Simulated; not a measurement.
In doubt: masses and optical values from hybrid runs of this build are listed as unsure (in some of the runs), which bears on the screening that GW takes from such a start.

Two G0W0 runs on MoSeS (2H monolayer (Janus)).

The cell holds 3 atoms: 1 Mo, 1 S and 1 Se. Cell: a = 3.252 Å, b = 3.252 Å, c = 29.700 Å, α = 90.0°, β = 90.0°, γ = 120.0°. Vacuum lies along c.

```xyz
3
Lattice="3.2516 0.0000 0.0000 -1.6258 2.8160 0.0000 0.0000 0.0000 29.7000" Properties=species:S:1:pos:R:3
Mo    0.0000    1.8773   14.9378
S     1.6258    0.9387   16.4653
Se    1.6258    0.9387   13.2347
```

The structure was relaxed with PBE. The runs that relaxed it are not among those shown.

The first (start PBE, 6×6×1 mesh, 245 empty bands, screening to 54 eV, PAW set soft_1 files; 4 threads of Arm Neoverse V1, shared host) gave, on its mesh: starting gap 1.55 eV, G0W0 gap 2.25 eV, mean of 1 + 4πα/V (set by the cell height) 3.26, 70 s.

The second changes start from PBE to HSE06. What does it give?

It gave: starting gap 2.01 eV, G0W0 gap 2.47 eV, mean of 1 + 4πα/V (set by the cell height) 2.74, 3.8 min. The G0W0 gap moves by +0.22 eV, +0.46 eV from the start and −0.24 eV from the correction. Σc changes by −0.07 eV at the valence top and +0.24 eV at the conduction bottom, and Σx − Vxc between them by −0.53 eV.

Limits: not at the basis limit; coarse mesh for a sheet; no spin-orbit coupling.

[Paths, hosts, dates, memory and timing lines, banners, echoed tables and standing remarks are left out of the program output.]

[Logs are printed without paths, hosts, clocks, repeated set-up lines and the standing remarks that a program may print on its own settings, such as how far it seeks lower states.]

[Runs of the session that timed out or met a known fault of the program may be left out.]

[Cells called generated may have been cut or substituted from an entry of the Crystallography Open Database or the Materials Project.]

[Hosts, paths, dates, database ids (printed as entryN), source tags and the programs' standing remarks are cut or masked in the printed files.]
